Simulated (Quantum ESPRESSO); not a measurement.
# Magnetic state of FeI2 from several starts

Wanted: the moments of FeI2 and the energy of each order that was tried.

Main program and level: Quantum ESPRESSO 7.5; PBEsol; plane waves with GBRV 1.5 PBEsol potentials, no spin-orbit coupling.

The database entry behind the starting cell has ideal inner coordinates that were not refined, so it need not match the best structure at ambient conditions.

**1. Set-up**

Symmetry: P-3m1, No. 164, trigonal system. The conventional cell has a = 4.040 Å, b = 4.040 Å, c = 6.750 Å, α = 90.00°, β = 90.00°, γ = 120.00°. Nearest to Fe lie 6 I at 2.88 Å. I has 3 Fe at 2.88 Å nearest. Farther neighbours and most contacts between anions are not listed.

The cell comes from the Crystallography Open Database.

**2. Run 1 (ferro +)**

The signs are those of the starting moments on the seeded atoms, the atoms that are given a moment.

pw.in

```
&CONTROL
  calculation = 'scf'
  prefix = 'pwscf'
  outdir = './tmp'
  pseudo_dir = './pseudo'
  disk_io = 'nowf'
/
&SYSTEM
  ibrav = 0
  nat = 3
  ntyp = 2
  ecutwfc = 40
  ecutrho = 280
  nbnd = 24
  occupations = 'smearing'
  smearing = 'fd'
  degauss = 0.00367493
  nspin = 2
  starting_magnetization(1) = 0.25
  starting_magnetization(2) = 0
/
&ELECTRONS
  conv_thr = 6d-09
  electron_maxstep = 150
  mixing_beta = 0.3
/
ATOMIC_SPECIES
Fe     55.8450 fe_pbesol_v1.5.uspp.F.UPF
I     126.9045 i_pbesol_v1.uspp.F.UPF
CELL_PARAMETERS angstrom
   4.0400000000    0.0000000000    0.0000000000
  -2.0200000000    3.4987426313    0.0000000000
   0.0000000000    0.0000000000    6.7500000000
ATOMIC_POSITIONS crystal
Fe      0.0000000000    0.0000000000    0.0000000000
I       0.3333333333    0.6666666667    0.2500000000
I       0.6666666667    0.3333333333    0.7500000000
K_POINTS automatic
6 6 6 0 0 0
```

Started as:

```console
$ OMP_NUM_THREADS=1 mpirun -n 4 pw.x -nk 4 -in pw.in > pw.out
```

What it wrote:

```text
Program PWSCF v.7.5 starts

     Message from routine setup:
     using ibrav=0 with symmetry is DISCOURAGED, use correct ibrav instead

     K-points division:     npool     =       4
     Subspace diagonalization in iterative solution of the eigenvalue problem:

     G-vector sticks info
     --------------------
     sticks:   dense  smooth     PW     G-vecs:    dense   smooth      PW
     Sum        1135     649    199                50917    21951    3647

     Using Slab Decomposition

     bravais-lattice index     =            0
     lattice parameter (alat)  =       7.6345  a.u.
     unit-cell volume          =     643.8634 (a.u.)^3
     number of atoms/cell      =            3
     number of atomic types    =            2
     number of electrons       =        30.00
     number of Kohn-Sham states=           24
     kinetic-energy cutoff     =      40.0000  Ry
     charge density cutoff     =     280.0000  Ry
     scf convergence threshold =      6.0E-09
     mixing beta               =       0.3000
     number of iterations used =            8  plain     mixing
     Exchange-correlation= SLA  PW   PSX  PSC
                           (   1   4  10   8   0   0   0)

     celldm(1)=   7.634494  celldm(2)=   0.000000  celldm(3)=   0.000000
     celldm(4)=   0.000000  celldm(5)=   0.000000  celldm(6)=   0.000000

     crystal axes: (cart. coord. in units of alat)
               a(1) = (   1.000000   0.000000   0.000000 )
               a(2) = (  -0.500000   0.866025   0.000000 )
               a(3) = (   0.000000   0.000000   1.670792 )

     reciprocal axes: (cart. coord. in units 2 pi/alat)
               b(1) = (  1.000000  0.577350 -0.000000 )
               b(2) = (  0.000000  1.154701  0.000000 )
               b(3) = (  0.000000 -0.000000  0.598519 )

     PseudoPot. # 1 for Fe read from file:
     fe_pbesol_v1.5.uspp.F.UPF
     Pseudo is Ultrasoft + core correction, Zval = 16.0
     Generated by new atomic code, or converted to UPF format
     Using radial grid of  861 points,  6 beta functions with:
                l(1) =   0
                l(2) =   0
                l(3) =   1
                l(4) =   1
                l(5) =   2
                l(6) =   2
     Q(r) pseudized with  8 coefficients,  rinner =    1.000   1.000   1.000
                                                       1.000   1.000

     PseudoPot. # 2 for I  read from file:
     i_pbesol_v1.uspp.F.UPF
     Pseudo is Ultrasoft + core correction, Zval =  7.0
     Generated by new atomic code, or converted to UPF format
     Using radial grid of  893 points,  6 beta functions with:
                l(1) =   0
                l(2) =   0
                l(3) =   1
                l(4) =   1
                l(5) =   2
                l(6) =   2
     Q(r) pseudized with  8 coefficients,  rinner =    1.500   1.500   1.500
                                                       1.500   1.500

     atomic species   valence    mass     pseudopotential
     Fe               16.00    55.84500     Fe( 1.00)
     I                 7.00   126.90450     I ( 1.00)

     Starting magnetic structure
     atomic species   magnetization
     Fe              0.250
     I               0.000

     12 Sym. Ops., with inversion, found

   Cartesian axes

     site n.     atom                  positions (alat units)
         1        Fe     tau(   1) = (   0.0000000   0.0000000   0.0000000  )
         2        I      tau(   2) = (  -0.0000000   0.5773503   0.4176980  )
         3        I      tau(   3) = (   0.5000000   0.2886751   1.2530941  )

     number of k points=    34  Fermi-Dirac smearing, width (Ry)=  0.0037
                       cart. coord. in units 2pi/alat
        k(    1) = (   0.0000000   0.0000000   0.0000000), wk =   0.0046296
        k(    2) = (   0.0000000   0.0000000   0.0997531), wk =   0.0092593
        k(    3) = (   0.0000000   0.0000000   0.1995062), wk =   0.0092593
        k(    4) = (   0.0000000   0.0000000  -0.2992593), wk =   0.0046296
        k(    5) = (   0.0000000   0.1924501   0.0000000), wk =   0.0277778
        [... 29 further k-points ...]

     Dense  grid:    50917 G-vectors     FFT dimensions: (  45,  45,  72)

     Smooth grid:    21951 G-vectors     FFT dimensions: (  32,  32,  54)

     Check: negative core charge=   -0.000011
     Generating pointlists ...
     new r_m :   0.2939 (alat units)  2.2442 (a.u.) for type    1
     new r_m :   0.2939 (alat units)  2.2442 (a.u.) for type    2

     Initial potential from superposition of free atoms

     starting charge      28.9998, renormalised to      30.0000
     Starting wfcs are   21 randomized atomic wfcs +    3 random wfcs

     Self-consistent Calculation

     iteration #  1     ecut=    40.00 Ry     beta= 0.30
     Davidson diagonalization with overlap
     ethr =  1.00E-02,  avg # of iterations =  5.7

     total energy              =    -380.37618440 Ry
     estimated scf accuracy    <       0.33327845 Ry

     total magnetization       =     3.84 Bohr mag/cell
     absolute magnetization    =     3.85 Bohr mag/cell

     iteration #  2     ecut=    40.00 Ry     beta= 0.30
     Davidson diagonalization with overlap
     ethr =  1.11E-03,  avg # of iterations =  2.1

     total energy              =    -380.42528119 Ry
     estimated scf accuracy    <       0.21753301 Ry

     total magnetization       =     4.00 Bohr mag/cell
     absolute magnetization    =     4.02 Bohr mag/cell

     iteration #  3     ecut=    40.00 Ry     beta= 0.30
     Davidson diagonalization with overlap
     ethr =  7.25E-04,  avg # of iterations =  1.9

     total energy              =    -380.45394070 Ry
     estimated scf accuracy    <       0.01106957 Ry

     total magnetization       =     4.00 Bohr mag/cell
     absolute magnetization    =     4.01 Bohr mag/cell

     [... further iterations left out ...]

     iteration # 10     ecut=    40.00 Ry     beta= 0.30
     Davidson diagonalization with overlap
     ethr =  8.31E-08,  avg # of iterations =  2.0

     total energy              =    -380.45742566 Ry
     estimated scf accuracy    <       0.00000196 Ry

     total magnetization       =     4.00 Bohr mag/cell
     absolute magnetization    =     4.02 Bohr mag/cell

     iteration # 11     ecut=    40.00 Ry     beta= 0.30
     Davidson diagonalization with overlap
     ethr =  6.55E-09,  avg # of iterations =  3.5

     total energy              =    -380.45742847 Ry
     estimated scf accuracy    <       0.00000051 Ry

     total magnetization       =     4.00 Bohr mag/cell
     absolute magnetization    =     4.02 Bohr mag/cell

     iteration # 12     ecut=    40.00 Ry     beta= 0.30
     Davidson diagonalization with overlap
     ethr =  1.69E-09,  avg # of iterations =  2.1

     total energy              =    -380.45742911 Ry
     estimated scf accuracy    <       0.00000003 Ry

     total magnetization       =     4.00 Bohr mag/cell
     absolute magnetization    =     4.02 Bohr mag/cell

     iteration # 13     ecut=    40.00 Ry     beta= 0.30
     Davidson diagonalization with overlap
     ethr =  1.09E-10,  avg # of iterations =  2.2

     Magnetic moment per site  (integrated on atomic sphere of radius R)
     atom   1 (R=0.294)  charge= 14.6756  magn=  3.4827
     atom   2 (R=0.294)  charge=  4.5157  magn=  0.1581
     atom   3 (R=0.294)  charge=  4.5157  magn=  0.1581

     End of self-consistent calculation

     [... lines left out ...]
     the Fermi energy is     5.8323 ev

!    total energy              =    -380.45742957 Ry
     estimated scf accuracy    <          5.3E-09 Ry
     smearing contrib. (-TS)   =      -0.00229010 Ry
     internal energy E=F+TS    =    -380.45513947 Ry

     The total energy is F=E-TS. E is the sum of the following terms:
     one-electron contribution =    -255.01139281 Ry
     hartree contribution      =     136.52022347 Ry
     xc contribution           =    -124.62389200 Ry
     ewald contribution        =    -137.34007813 Ry

     total magnetization       =     4.00 Bohr mag/cell
     absolute magnetization    =     4.02 Bohr mag/cell

     convergence has been achieved in  13 iterations

=------------------------------------------------------------------------------=
   JOB DONE.
=------------------------------------------------------------------------------=
```

The job ended after 20 s (4 MPI ranks of Intel Xeon Platinum 8488C (Sapphire Rapids), shared host; peak memory 0.51 GiB).

Spin moment in the atom's sphere by atom:

```tsv
atom	spin moment in the atom's sphere (μB)
Fe1	3.48
I2	0.16
I3	0.16
```

This step gave:

```yaml
smearing_term_ts: 0.03116 eV
magnetization: 4 μB
absolute_magnetization: 4.021 μB
final_state: ferromagnetic
```

Spin density in the ac plane at fractional y = 0.000, with atoms of Fe within 0.2 Å of it.

Ten even steps from '0' (0.0 e/Å³) to '9' (6.8 e/Å³), each cell a mean:
```
73000000000026
21000000000002
00000000000000
00000000000000
00000000000000
00000000000000
00000000000000
00000000000000
00000000000000
00000000000000
00000000000000
00000000000000
00000000000000
00000000000000
00000000000000
00000000000000
00000000000000
00000000000000
00000000000000
00000000000000
10000000000001
52000000000014
94000000000028
```
Columns run along a (4.0 Å), rows up along c (6.8 Å). Atoms in or near the plane, at fractional coordinates: Fe at (0.00, 0.00).

Valence density in the ac plane at fractional y = 0.000, with atoms of Fe within 0.2 Å of it. It is the smooth field of the valence electrons, not physical close to the nuclei.

Ten steps, logarithmic in the rise over the least value, from '0' (0 e/Å³) to '9' (22 e/Å³), each cell a mean:
```
98421000001379
75311000011257
32111111111123
11111111111111
00011111111000
00001122111000
00001111110000
00000111110000
00000011000000
00000000000000
00000000000000
00000000000000
00000000000000
00000000000000
00000111100000
00001111110000
00001122111000
00011122111000
10111111111101
22111111111112
54211111111235
97411000001369
99521000001489
```
Columns run along a (4.0 Å), rows up along c (6.8 Å). Atoms in or near the plane, at fractional coordinates: Fe at (0.00, 0.00).

(Continued in part 2 of 2.)

[Logs and program files are shortened in this print: banners, set-up blocks, solver, clock and traceback lines can be left out without a mark of their own.]

[Logs are printed without paths, hosts, clocks, repeated set-up lines and the standing remarks that a program may print on its own settings, such as how far it seeks lower states.]

[Hosts, paths, dates, database ids (printed as entryN), source tags and the programs' standing remarks are cut or masked in the printed files.]

[Where a cell is said to come from a database of computed structures, the database is the Materials Project.]
